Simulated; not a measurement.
Entries from a set of simulations; values are calculated unless marked as measured.

### 1T-MgBr2 monolayer in a perpendicular field

The cell holds 3 atoms: 2 Br and 1 Mg. Its edges and angles: a = 3.824 Å, b = 3.824 Å, c = 21.033 Å, α = 90.0°, β = 90.0°, γ = 120.0°. Vacuum lies along c.

```xyz
3
Lattice="3.8236 0.0000 0.0000 -1.9118 3.3114 0.0000 0.0000 0.0000 21.0332" Properties=species:S:1:pos:R:3
Br    1.9118    1.1038    9.0000
Mg    0.0000    0.0000   10.5166
Br    0.0000    2.2076   12.0332
```

```
method                                     : plane-wave DFT, PBE-D3(BJ), built-in PAW (set soft_1); PAW set soft_1 (and 1 further level or step)
program                                    : unnamed code
settings of one run                        : cutoff 420 eV, 12×12×1 k-mesh, smearing width 0.02585 eV, 1 layers, stack 1T-MgBr2 monolayer, PAW set soft 1
cost                                       : 4 runs, 44 s in all on 2 threads of Arm Neoverse V2, shared host (the runs of this entry)
notes                                      : The program’s warnings: xc potential rough in thin density. Semilocal functionals give gaps that are too small, and excitons are not included. Spin-orbit coupling is left out.
gap without field                          : 4.85 eV
ionisation energy, upper face              : 7.33 eV
electron affinity, upper face              : 2.48 eV
equivalent conductor thickness, atoms held : 4.40 Å
```

The induced dipole equals that of a perfect conductor 4.40 Å thick, while the outer atoms lie 3.03 Å apart; an out-of-plane ε follows only once a thickness t is chosen, by 1 − 1/ε = 4.40 Å / t. The gap stays within 0.01 eV of 4.85 eV over the fields run, up to 0.1 V/Å in size.

[Logs are printed without paths, hosts, clocks, repeated set-up lines and the standing remarks that a program may print on its own settings, such as how far it seeks lower states.]

[Hosts, paths, dates, database ids (printed as entryN), source tags and the programs' standing remarks are cut or masked in the printed files.]

[Maps of the electrostatic potential energy from the program leave out the sawtooth potential of an applied field or a dipole correction, so their vacuum need not be flat; planar profiles and work functions include it.]
